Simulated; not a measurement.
**From contact to tunnelling in a linear La chain**

Aim: how does the conductance of a linear La chain fall as one bond is opened?

Method: DFT PBE, plane waves, PAW; relaxation of a chain's period, in the first sound run; inputs show where later runs differ.

## (1) The structure

The cell holds 1 atom: 1 La. Cell: a = 7.500 Å, b = 7.500 Å, c = 3.850 Å, α = 90.0°, β = 90.0°, γ = 90.0°. Vacuum lies along a and b. The structure's axis is c.

## (2) Relaxation of atoms and period

Band widths follow the bond lengths, so the chain is relaxed first. The atoms and the third cell vector are free; the box across stays fixed as vacuum. Moments are seeded so that a magnetic state can form if it lies lower. A Fermi-Dirac smearing is set since the result may be a metal. The pressure printed is a third of the stress's trace over the whole box, vacuum included; only the stress along the axis is relaxed.

The input, input.yaml:

```yaml
crystal:
  lattice:
    - [7.5, 0.0, 0.0]
    - [0.0, 7.5, 0.0]
    - [0.0, 0.0, 3.8502]
  atoms:
    - { symbol: La, position: [0.5, 0.5, 0.0], spin: 1.0 }
magnetization:
  spin_polarized: true
kpoints:
  mp_grid: { grid: [1, 1, 21] }
scf:
  occupations: { method: fermi_dirac, width: 0.05 }
hamiltonian:
  xc: pbe
relax:
  cell: { fix: [a, b, alpha, beta, gamma] }
  max_steps: 60
```

The run is started by

```
> dft run input.yaml --threads 4 --pin off --max-ram 8192MiB --backend cpu --events-out ev --progress --plain --runs-dir out
```

Numbers of over 12 decimals in the logs are rounded to 6 here.

Output:

```text
Engine: dft, aarch64-unknown-linux-gnu
Pseudopotentials: kind: paw
Pseudopotential: La, paw, valence charge 11, recommended cutoff 420 eV (normal), La.paw
Functional definition: PBE
  parameter kappa = 0.804
  parameter beta = 0.066725
  exchange = pbe_x(kappa = kappa, mu = beta*pi^2/3)
  correlation = pbe_c(beta = beta)
Crystal: 1 atoms, lattice volume = 216.574 Å³
Basis set: ecut = 420 eV, 4229 PW (Γ), exchange–correlation on 108×108×54 points (8 copies of the dense FFT grid, shifted against one another)
Bands: 10, of which v1, the nominal top of the filled ones, is band 6 counted from 1 (5 counted from 0)
Symmetry: 16 space group operations
Space group: P4/mmm (ITA 123), of the structure as read, at distance tolerance 6.0e-5 Å
Magnetic group: BNS 123.339 (UNI 999), of the structure as read, at distance tolerance 6.0e-5 Å
k-points: 11 of 21
Non-local potential: La, projectors of the file, l = 0: 3, l = 1: 2, l = 2: 2, l = 3: 3
PAW form: soft (Blöchl's): semilocal exchange-correlation on the pseudo side does not see the compensation charge
PAW one-centre angular grid: La, 590 points (default); XC on 64 Gauss nodes
Initial density: superposition of atomic densities (neutral atoms: chi_scale 0, normalization atom)
Starting moments: Σ|m| = 1 μB on 1 of 1 site
Initial wavefunctions: pseudopotential atomic-orbital guess
Functional: x = pbe(κ = 0.804, μ = 0.219515), c = pbe(β = 0.066725)
SCF iter   1: F=—  HF=-6247.667289 eV  |F-HF|=—  |Δ(HF+E_count)|=         —  Δρ=2.03e-2 (↑2.03e-2 ↓5.27e-3)  dr2=2.91e0  dr2_m=1.69e-1  M=1.649 μB ∫|m|=1.649 μB  β_m=0.30  ethr=3.10e-3  ⟨swp⟩=4.4  Hψ=2580  notcnv=0
Mixer restart at iter 1: flushing history
automatic band count: the SCF goes on with 14 bands, as 10 were too few: the levels above may hold too much charge
preconditioner: auto → LDOS  [metal: Δε(μ)=0.002 eV  Ē_g=1.012 eV  σ=0.050 eV  W_gap=0.01  n_scr=10 (ndim 8)  ℏωp=4.4 eV  f_vac=0.356  D(μ)=10.18/eV (n_scr^D=86)]
spin=Collinear: LDOS preconditioning applied to the charge; magnetization (m = ρ↑ − ρ↓) channel mixes plain (no charge-response kernel on spin).
SCF iter   2: F=—  HF=-6247.507488 eV  |F-HF|=—  |Δ(HF+E_count)|=   1.60e-1  Δρ=1.08e-2 (↑1.08e-2 ↓4.30e-3)  dr2=1.39e0  dr2_m=3.14e-2  M=1.644 μB ∫|m|=1.644 μB  β_m=0.52  ethr=3.10e-3  ⟨swp⟩=1.8  Hψ=549  notcnv=0  defer=2
SCF iter   3: F=—  HF=-6247.407934 eV  |F-HF|=—  |Δ(HF+E_count)|=   9.96e-2  Δρ=3.41e-3 (↑3.27e-3 ↓3.41e-3)  dr2=1.79e-1  dr2_m=4.16e-3  M=1.783 μB ∫|m|=1.783 μB  β_m=0.59  ethr=3.10e-3  ⟨swp⟩=2.8  Hψ=697  notcnv=0  defer=3
SCF iter   4: F=—  HF=-6247.420992 eV  |F-HF|=—  |Δ(HF+E_count)|=         —  Δρ=2.77e-3 (↑2.77e-3 ↓2.31e-3)  dr2=8.77e-3  dr2_m=1.16e-2  M=1.831 μB ∫|m|=1.831 μB  β_m=0.59  ethr=1.63e-3  ⟨swp⟩=2.1  Hψ=523  notcnv=0  defer=1
Mixer restart at iter 4: flushing history
SCF iter   5: F=—  HF=-6247.428041 eV  |F-HF|=—  |Δ(HF+E_count)|=   7.05e-3  Δρ=1.51e-3 (↑1.51e-3 ↓1.13e-3)  dr2=3.18e-3  dr2_m=3.10e-3  M=1.853 μB ∫|m|=1.853 μB  β_m=0.79  ethr=7.98e-5  ⟨swp⟩=2.1  Hψ=500  notcnv=0
SCF iter   6: F=—  HF=-6247.432432 eV  |F-HF|=—  |Δ(HF+E_count)|=   4.39e-3  Δρ=5.05e-4 (↑5.05e-4 ↓1.39e-4)  dr2=1.00e-3  dr2_m=1.56e-4  M=1.896 μB ∫|m|=1.896 μB  β_m=0.81  ethr=2.89e-5  ⟨swp⟩=2.4  Hψ=625  notcnv=0
SCF iter   7: F=—  HF=-6247.432532 eV  |F-HF|=—  |Δ(HF+E_count)|=   1.00e-4  Δρ=1.76e-4 (↑1.76e-4 ↓9.20e-5)  dr2=2.44e-4  dr2_m=1.80e-5  M=1.896 μB ∫|m|=1.896 μB  β_m=0.90  ethr=9.11e-6  ⟨swp⟩=1.5  Hψ=333  notcnv=0
SCF iter   8: F=—  HF=-6247.432804 eV  |F-HF|=—  |Δ(HF+E_count)|=   2.72e-4  Δρ=7.53e-5 (↑7.53e-5 ↓2.57e-5)  dr2=2.36e-5  dr2_m=2.59e-6  M=1.907 μB ∫|m|=1.907 μB  β_m=0.93  ethr=2.21e-6  ⟨swp⟩=2.2  Hψ=548  notcnv=0
SCF iter   9: F=—  HF=-6247.432827 eV  |F-HF|=—  |Δ(HF+E_count)|=   2.34e-5  Δρ=4.03e-5 (↑4.03e-5 ↓2.14e-5)  dr2=3.11e-6  dr2_m=1.41e-6  M=1.909 μB ∫|m|=1.909 μB  β_m=0.96  ethr=2.14e-7  ⟨swp⟩=2.7  Hψ=472  notcnv=0
SCF iter  10: F=—  HF=-6247.432837 eV  |F-HF|=—  |Δ(HF+E_count)|=   9.85e-6  Δρ=1.97e-5 (↑1.97e-5 ↓9.38e-6)  dr2=8.48e-7  dr2_m=2.87e-7  M=1.909 μB ∫|m|=1.909 μB  β_m=0.98  ethr=2.83e-8  ⟨swp⟩=2.6  Hψ=514  notcnv=0
SCF iter  11: F=—  HF=-6247.432840 eV  |F-HF|=—  |Δ(HF+E_count)|=   2.93e-6  Δρ=7.06e-6 (↑7.06e-6 ↓4.67e-6)  dr2=9.98e-8  dr2_m=5.08e-8  M=1.910 μB ∫|m|=1.910 μB  β_m=0.99  ethr=7.71e-9  ⟨swp⟩=2.0  Hψ=478  notcnv=0
SCF iter  12: F=—  HF=-6247.432841 eV  |F-HF|=—  |Δ(HF+E_count)|=   6.89e-7  Δρ=1.94e-6 (↑1.94e-6 ↓9.38e-7)  dr2=9.89e-9  dr2_m=3.02e-9  M=1.911 μB ∫|m|=1.911 μB  β_m=1.00  ethr=9.07e-10  ⟨swp⟩=2.7  Hψ=547  notcnv=0
SCF iter  13: F=-6247.432841 eV  HF=-6247.432841 eV  |F-HF|=8.84e-10  |Δ(HF+E_count)|=   2.78e-8  Δρ=3.35e-7 (↑3.35e-7 ↓2.13e-7)  dr2=4.03e-10  dr2_m=8.58e-11  M=1.911 μB ∫|m|=1.911 μB  ethr=8.99e-11  ⟨swp⟩=2.1  Hψ=986  notcnv=0
SCF 1 converged in 13 iterations: F = -6247.432841 eV  dr2 = 4.03e-10
  greatest PAW one-centre occupation: 0.973 electrons in one spin orbital (limit 2), on the La atom at site 0 (counted from 0), in its partial waves of l = 0
relax step   1: F+E_penalty+E_count = -6247.43284071 eV  Δ(F+E_penalty+E_count) = +0.000e0 eV  max|allowed force component| = 0.000e0 eV/Å  Δτ_max = 0.0000 Å  P = -1.136 GPa  Ω = 216.574 Å³  fix = [a, b, alpha, beta, gamma]  reactions: a -0.608, b -0.608 GPa  (13 SCF iters, dr2 threshold 1.00e-7 eV, accepted)
Crystal: 1 atoms, lattice volume = 209.365 Å³
Basis set: ecut = 420 eV, 4109 PW (Γ), exchange–correlation on 108×108×54 points (8 copies of the dense FFT grid, shifted against one another)
Bands: 14, of which v1, the nominal top of the filled ones, is band 6 counted from 1 (5 counted from 0)
Initial density: handed on by an earlier stage of this run
Starting moments: Σ|m| = 1 μB on 1 of 1 site; this step starts from the density that it was given
Initial wavefunctions: those handed on with the density
iter 1 solved again at ethr=7.83e-5 eV; its pass at ethr=3.10e-3 eV (dr2=8.62e-3 eV) is discarded
SCF iter   1: F=—  HF=-6247.525580 eV  |F-HF|=—  |Δ(HF+E_count)|=         —  Δρ=9.39e-4 (↑9.39e-4 ↓4.09e-4)  dr2=9.05e-3  dr2_m=3.16e-4  M=1.923 μB ∫|m|=1.923 μB  β_m=0.30  ethr=7.83e-5  ⟨swp⟩=1.6  Hψ=2437  notcnv=0
preconditioner: auto → LDOS  [metal: Δε(μ)=0.037 eV  Ē_g=1.270 eV  σ=0.050 eV  W_gap=0.18  n_scr=8 (ndim 8)  ℏωp=4.4 eV  f_vac=0.292  D(μ)=3.63/eV (n_scr^D=14)]
spin=Collinear: LDOS preconditioning applied to the charge; magnetization (m = ρ↑ − ρ↓) channel mixes plain (no charge-response kernel on spin).
[...]
SCF iter   9: F=-6247.641733 eV  HF=-6247.641733 eV  |F-HF|=1.29e-8  |Δ(HF+E_count)|=   7.24e-7  Δρ=1.24e-6 (↑1.24e-6 ↓9.51e-7)  dr2=5.43e-9  dr2_m=1.23e-9  M=1.923 μB ∫|m|=1.923 μB  β_m=0.99  ethr=8.58e-10  ⟨swp⟩=3.0  Hψ=1161  notcnv=0
SCF iter  10: F=-6247.641733 eV  HF=-6247.641733 eV  |F-HF|=8.66e-10  |Δ(HF+E_count)|=   2.20e-8  Δρ=3.58e-7 (↑3.58e-7 ↓2.47e-7)  dr2=2.99e-10  dr2_m=1.03e-10  M=1.923 μB ∫|m|=1.923 μB  ethr=4.93e-11  ⟨swp⟩=2.0  Hψ=971  notcnv=0
SCF 3 converged in 10 iterations: F = -6247.641733 eV  dr2 = 2.99e-10
relax step   3: F+E_penalty+E_count = -6247.64173347 eV  Δ(F+E_penalty+E_count) = -1.149e-1 eV  max|allowed force component| = 0.000e0 eV/Å  Δτ_max = 0.0000 Å  P = -0.952 GPa  Ω = 198.807 Å³  energy of the carried Pulay correction = +5.995e-5 eV  fix = [a, b, alpha, beta, gamma]  reactions: a -0.660, b -0.660 GPa  (10 SCF iters, dr2 threshold 1.00e-7 eV, accepted)
[...]
relax step   4: F+E_penalty+E_count = -6247.81153494 eV  Δ(F+E_penalty+E_count) = -1.698e-1 eV  max|allowed force component| = 0.000e0 eV/Å  Δτ_max = 0.0000 Å  P = -1.173 GPa  Ω = 187.979 Å³  energy of the carried Pulay correction = +9.961e-5 eV  fix = [a, b, alpha, beta, gamma]  reactions: a -0.591, b -0.591 GPa  (14 SCF iters, dr2 threshold 1.00e-7 eV, accepted)
[...]
relax step   5: F+E_penalty+E_count = -6247.94391705 eV  Δ(F+E_penalty+E_count) = -1.324e-1 eV  max|allowed force component| = 0.000e0 eV/Å  Δτ_max = 0.0000 Å  P = -0.962 GPa  Ω = 177.421 Å³  energy of the carried Pulay correction = +1.408e-4 eV  fix = [a, b, alpha, beta, gamma]  reactions: a -0.636, b -0.636 GPa  (9 SCF iters, dr2 threshold 1.00e-7 eV, accepted)
[...]
relax step   6: F+E_penalty+E_count = -6248.00214378 eV  Δ(F+E_penalty+E_count) = -5.823e-2 eV  max|allowed force component| = 0.000e0 eV/Å  Δτ_max = 0.0000 Å  P = -0.422 GPa  Ω = 166.863 Å³  energy of the carried Pulay correction = +1.845e-4 eV  fix = [a, b, alpha, beta, gamma]  reactions: a -0.688, b -0.688 GPa  (10 SCF iters, dr2 threshold 1.00e-7 eV, accepted)
[...]
relax step   7: F+E_penalty+E_count = -6248.00227768 eV  Δ(F+E_penalty+E_count) = -1.339e-4 eV  max|allowed force component| = 0.000e0 eV/Å  Δτ_max = 0.0000 Å  P = -0.470 GPa  Ω = 167.529 Å³  energy of the carried Pulay correction = +1.817e-4 eV  fix = [a, b, alpha, beta, gamma]  reactions: a -0.684, b -0.684 GPa  (9 SCF iters, dr2 threshold 2.95e-8 eV, accepted)
Basis set: ecut = 420 eV, 3265 PW (Γ), exchange–correlation on 108×108×40 points (8 copies of the dense FFT grid, shifted against one another)
Initial wavefunctions: pseudopotential atomic-orbital guess (no wavefunctions were taken with the density)
iter 1 solved again at ethr=3.77e-7 eV; its pass at ethr=3.10e-3 eV (dr2=4.15e-5 eV) is discarded
SCF iter   1: F=—  HF=-6248.001943 eV  |F-HF|=—  |Δ(HF+E_count)|=         —  Δρ=2.54e-5 (↑2.54e-5 ↓2.54e-5)  dr2=5.67e-7  dr2_m=1.22e-12  M=-0.000 μB ∫|m|=0.000 μB  β_m=0.65  ethr=3.77e-7  ⟨swp⟩=3.5  Hψ=2432  notcnv=0
preconditioner: auto → LDOS  [metal: Δε(μ)=0.078 eV  Ē_g=1.773 eV  σ=0.050 eV  W_gap=0.33  n_scr=8 (ndim 8)  ℏωp=5.0 eV  f_vac=0.350  D(μ)=2.47/eV (n_scr^D=8)]
spin=Collinear: LDOS preconditioning applied to the charge; magnetization (m = ρ↑ − ρ↓) channel mixes plain (no charge-response kernel on spin).
SCF iter   2: F=—  HF=-6248.001945 eV  |F-HF|=—  |Δ(HF+E_count)|=   2.25e-6  Δρ=9.17e-6 (↑9.16e-6 ↓9.17e-6)  dr2=1.14e-7  dr2_m=6.39e-13  M=-0.000 μB ∫|m|=0.000 μB  β_m=0.59  ethr=5.16e-9  ⟨swp⟩=2.7  Hψ=450  notcnv=0
SCF iter   3: F=—  HF=-6248.001945 eV  |F-HF|=—  |Δ(HF+E_count)|=   4.41e-7  Δρ=1.79e-6 (↑1.79e-6 ↓1.79e-6)  dr2=1.13e-8  dr2_m=2.53e-13  M=-0.000 μB ∫|m|=0.000 μB  β_m=0.73  ethr=1.04e-9  ⟨swp⟩=2.6  Hψ=434  notcnv=0
SCF iter   4: F=—  HF=-6248.001945 eV  |F-HF|=—  |Δ(HF+E_count)|=   1.86e-8  Δρ=3.25e-7 (↑3.25e-7 ↓3.22e-7)  dr2=3.90e-10  dr2_m=8.01e-14  M=-0.000 μB ∫|m|=0.000 μB  β_m=0.87  ethr=1.03e-10  ⟨swp⟩=2.6  Hψ=450  notcnv=0
SCF iter   5: F=—  HF=-6248.001945 eV  |F-HF|=—  |Δ(HF+E_count)|=   9.72e-9  Δρ=5.15e-8 (↑5.14e-8 ↓5.15e-8)  dr2=1.12e-11  dr2_m=2.25e-14  M=-0.000 μB ∫|m|=0.000 μB  β_m=0.93  ethr=3.55e-12  ⟨swp⟩=2.5  Hψ=440  notcnv=0
SCF iter   6: F=-6248.001945 eV  HF=-6248.001945 eV  |F-HF|=0.00e0  |Δ(HF+E_count)|=  3.09e-11  Δρ=9.53e-9 (↑9.42e-9 ↓9.53e-9)  dr2=8.90e-13  dr2_m=4.17e-15  M=-0.000 μB ∫|m|=0.000 μB  ethr=1.00e-12  ⟨swp⟩=4.0  Hψ=1036  notcnv=0
the starting moments were not kept: the SCF closed with an absolute magnetisation of 3.4e-7 μB, where they sum to 1 μB in size (1 site). That is at most 0.1 of that sum. Measured as dr2_m measures the in/out step, that magnetisation stands 9.8e-15 eV from none, at or under the dr2_threshold of 1.0e-11 eV: it is no larger than a step whose dr2_m would equal this threshold.
SCF 8 converged in 6 iterations: F = -6248.001945 eV  dr2 = 8.90e-13
relax step   8: F+E_penalty+E_count = -6248.00194528 eV  Δ(F+E_penalty+E_count) = +3.324e-4 eV  max|allowed force component| = 0.000e0 eV/Å  Δτ_max = 0.0000 Å  P = -0.469 GPa  Ω = 167.529 Å³  fix = [a, b, alpha, beta, gamma]  reactions: a -0.683, b -0.683 GPa  stress off target by 4.15e-2 GPa on what of the cell is left free  SCF on the basis re-selected at this cell (its energy is not comparable with the rows above)  (6 SCF iters)
basis re-selected at this cell: Δ(F+E_penalty+E_count) = +3.324e-4 eV, ΔP = +0.001 GPa vs the last step (what re-selecting the basis moved, of the pressure what is left beyond the Pulay correction that the steps carried, after the strain that the cell walked since its last selection, with what the two solves' SCF thresholds leave and, on support functions, any second-order correction that the steps lacked; it is no measure of the basis error at this ecutwfc). The dense FFT grid was sized anew with the basis: this SCF ran on 54×54×20 points, the steps before it on 54×54×27, so part of this shift can come from that change (see relax.cell in the input reference). [rest of the remark cut]
SCF converged after 6 iterations
Magnetization: -0.0000 μB (5.5000 up, 5.5000 down)
Absolute magnetization: 0.0000 μB (∫|ρ↑−ρ↓|, with the PAW one-centre terms)
Spin contamination: 0.0000 ħ² per cell (⟨S²⟩ above its minimum at these occupations)
Per-site moments (μB) at R_I (Å): [(-1.4097405058482254e-7, 1.228546)]
Free energy (F): -6248.001945 eV
Harris-Foulkes:  -6248.001945 eV  (|F-HF|=0.00e0)
Internal energy: -6247.982123 eV  (E = F + TS)
E sigma→0 (E₀):  -6247.992034 eV
Entropy (-TS):   -0.019822 eV (-19.822 meV/atom)
Fermi energy:    0.129044 eV
--- Per-component energies (eV) ---
  E_band       = -169.093451
  E_kinetic    = 193.450269
  E_local      = -1127.648378  (includes V_loc(G=0)·N_el)
  E_nonlocal   = 95.130059
  E_hartree    = 439.015045
  E_xc         = -137.584977
  E_vxc        = -145.227010  (∫ρ·V_xc dr)
  E_paw        = -5416.131509  (= ΣΔE_a)
  E_vpaw       = -62.828504  (= ΣTr[D̂ρ^β])
  E_aug_tail   = -0.000000  (compensation charges beyond the density's cutoff)
  E_ewald      = -294.212631
  E_smearing   = -0.019822  (= −TS)
  E_closure    = -0.000000  (closes the sum)
  Σ components = -6248.001945   (vs F -6248.001945, Δ=0.00e0)
--- Forces (eV/Å), atoms counted from 1 ---
  atom   1  La     0.00000000     0.00000000     0.00000000
  max |Σ_I F_I| component: 9.47e-30 eV/Å
--- Stress (GPa, compression-positive) ---
       -0.683331       0.000000       0.000000
        0.000000      -0.683331       0.000000
        0.000000       0.000000      -0.041510
  P = ⅓ Tr σ = -0.4694 GPa (-4.694 kbar)
--- Relaxed structure (7 steps of the walk, 7 accepted, 1 SCFs on fresh bases) ---
  F+E_penalty+E_count = -6248.00194528 eV   max|allowed force component| = 0.000e0 eV/Å   (the final SCF, on the basis selected at the relaxed cell)
  cell:  # Å, volume = 167.5290 Å³
    - [7.5, 0.0, 0.0]
    - [0.0, 7.5, 0.0]
    - [0.0, 0.0, 2.978294]
  atoms:
    - { symbol: La, position: [0.5, 0.5, 0.0] }
```

It took 15 s on 4 threads of Arm Neoverse V2, shared host; peak memory 0.47 GiB.

The steps of the relaxation:

| step | energy less that of the first step (eV) | largest force component (eV/Å) | pressure (GPa) | volume (Å³) |
| --- | --- | --- | --- | --- |
| 1 | 0.0000 | 0.0000 | -1.14 | 216.57 |
| 2 | -0.0940 | 0.0000 | -1.07 | 209.37 |
| 3 | -0.2089 | 0.0000 | -0.95 | 198.81 |
| 4 | -0.3787 | 0.0000 | -1.17 | 187.98 |
| 5 | -0.5111 | 0.0000 | -0.96 | 177.42 |
| 6 | -0.5693 | 0.0000 | -0.42 | 166.86 |
| 7 | -0.5694 | 0.0000 | -0.47 | 167.53 |
| 8* | -0.5691 | 0.0000 | -0.47 | 167.53 |

Relaxation steps marked * repeat the geometry before them on a plane-wave basis chosen anew for their cell, so energy and pressure can jump there.

```
cell as run  before  after   change
      c (Å)   3.850  2.978  -22.6 %
```

Final coordinates:

```xyz
1
Lattice="7.5000 0.0000 0.0000 0.0000 7.5000 0.0000 0.0000 0.0000 2.9783" Properties=species:S:1:pos:R:3
La    3.7500    3.7500    0.0000
```

This step gave:

* energy at zero smearing: -6247.9920 eV
* cell length along the wire: 2.978 Å

The cell's length comes to 2.978 Å with no moment. That is -23 % against the start, more than a small adjustment.

The cell shrank by 22.6 % in its periodic edges.

## (3) Bands of the perfect wire

This step: DFT PBE, plane waves, PAW; channels and complex bands of a perfect chain.

At the relaxed period the Bloch states of the perfect chain are found at each energy: those that move forward count the open channels, and those that decay describe how a disturbance dies away inside the wire itself. An energy step of 0.035 eV is under the 0.039 eV that the program asks for its thermal average at 300 K.

The input, input.yaml:

```yaml
crystal:
  lattice:
    - [7.5, 0.0, 0.0]
    - [0.0, 7.5, 0.0]
    - [0.0, 0.0, 2.9782935752]
  atoms:
    - { symbol: La, position: [0.5, 0.5, 0.0] }
kpoints:
  mp_grid: { grid: [1, 1, 27] }
scf:
  occupations: { method: fermi_dirac, width: 0.05 }
hamiltonian:
  xc: pbe
output:
  transmission:
    e_range: [-2, 2]
    de: 0.035
    kmesh: [1, 1]
    reduced_basis: true
    leads: [[0, 0]]
```

Output:

```text
[...]
Crystal: 1 atoms, lattice volume = 167.529 Å³
Basis set: ecut = 420 eV, 3265 PW (Γ)
Bands: 10, of which v1, the nominal top of the filled ones, is band 6 counted from 1 (5 counted from 0)
Symmetry: 16 space group operations
[...]
k-points: 14 of 27
[...]
SCF iter   1: F=—  HF=-6247.991253 eV  |F-HF|=—  |Δ(HF+E_count)|=         —  Δρ=5.38e-3  dr2=8.42e-2  ethr=1.77e-3  ⟨swp⟩=4.3  Hψ=757  notcnv=0
[...]
SCF iter   8: F=-6248.001173 eV  HF=-6248.001173 eV  |F-HF|=1.46e-8  |Δ(HF+E_count)|=   2.51e-7  Δρ=2.99e-6  dr2=1.35e-8  ethr=9.09e-10  ⟨swp⟩=4.0  Hψ=534  notcnv=0
SCF 1 converged in 8 iterations: F = -6248.001173 eV  dr2 = 1.35e-8
[...]
transmission: 4 of 24 steps passed
transmission: 8 of 24 steps passed
[...]
transmission: 24 of 24 steps passed
SCF converged after 8 iterations
Free energy (F): -6248.001173 eV
[...]
Internal energy: -6247.980412 eV  (E = F + TS)
E sigma→0 (E₀):  -6247.990793 eV
Entropy (-TS):   -0.020761 eV (-20.761 meV/atom)
Fermi energy:    0.115217 eV
[...]
--- Band table (eV; the first three rows and the last of 14) ---
[...]
--- Transmission ---
  basis      : 497 plane waves across, 4 finite elements along
  points     : 1, standing for a mesh of 1 x 1
  filling    : by the input's occupations and mesh, since the crystals that have channels conduct as metals do. If one of these is a semiconductor, that mesh has misplaced its level
  energies   : 115 from -2.000000 to 1.990000 eV about the Fermi level, 0.035000 eV apart; the leads are filled to 0.000000 eV, and channels, transmission and decay are at -0.005000 eV
  crystal 0  : La1, at the sites [0, 0], period 2.9783 Å: whole cells are its period
    offset         : up to 0.0000 Å between an atom of the period and one for which it stands
    filled         : 4.1 meV over the level at which it is neutral
    channels       : 4.000000e0 a spin
    conductance    : 5.5098e14 S/m² at 300 K; may be off by some 0.0 % by where its bands' edges are placed, 0.0 % from the distance to neutral
```

It took 17 s on 4 threads; peak memory 0.48 GiB.

Reading the cycles: dr2 is the Hartree energy of the density residual (eV), the measure of convergence; HF is the Harris–Foulkes estimate of the energy, which meets the free energy F at convergence.

This step gave:

```
energy at zero smearing                                  : -6247.9908 eV
channels at the energy nearest the Fermi level, one spin : 4
conductance of the lead as this run defines it           : 4.000 G₀
band gap                                                 : 0 eV
```

Open channels of the lead, one spin against energy, zero at the Fermi level:

```csv
energy (eV),"open channels of the lead, one spin"
-1.195,0
-0.985,1
-0.810,3
-0.600,3
-0.390,4
-0.215,4
-0.005,4
0.205,4
0.415,5
0.590,5
0.800,6
1.010,3
1.185,1
1.395,1
1.605,1
1.815,3
```

The slowest values at each energy, most degenerate partners merged, listed up to 1.5 1/Å. Table of Im kz of the slowest decaying states by energy, zero at the Fermi level:

```csv
energy (eV),decay 1 (Å⁻¹),decay 2 (Å⁻¹),decay 3 (Å⁻¹),decay 4 (Å⁻¹)
-2.000,0.247,0.411,0.600,0.870
-1.790,0.223,0.372,0.548,0.833
-1.615,0.200,0.336,0.501,0.801
-1.405,0.166,0.284,0.439,0.760
-1.195,0.115,0.218,0.366,0.716
-0.985,0.112,0.280,0.668,0.775
-0.810,0.195,0.625,0.736,0.951
-0.600,0.0658,0.568,0.686,0.919
-0.390,0.503,0.631,0.885,1.07
-0.215,0.439,0.580,0.855,1.05
-0.005,0.344,0.508,0.817,1.02
0.205,0.199,0.420,0.774,0.996
0.415,0.298,0.727,0.970,1.04
0.590,0.085,0.681,0.948,0.989
0.800,0.610,0.899,0.914,0.921
1.010,0.0198,0.0519,0.491,0.736
1.185,0.102,0.130,0.336,0.392
1.395,0.425,0.435,0.454,0.515
1.605,0.348,0.413,0.459,0.463
1.815,0.389,0.457,0.528,0.636
```

By hand: the program gives 5.5098 × 10^14 S/m² over the cell's cross-section of 56.25 Å² = 5.625 × 10^-19 m², so one cell conducts 3.099 × 10^-4 S. Divided by G0 = 2e²/h = 7.748 × 10^-5 S this is 4.00 G0, a resistance of 3.23 kΩ.

At the computed energy nearest the Fermi level there are 4 channels a spin, and the thermal average gives 4.00 G₀.

[end of part 1 of 4]

[Logs are printed without paths, hosts, clocks, repeated set-up lines and the standing remarks that a program may print on its own settings, such as how far it seeks lower states.]

[Hosts, paths, dates, database ids (printed as entryN), source tags and the programs' standing remarks are cut or masked in the printed files.]
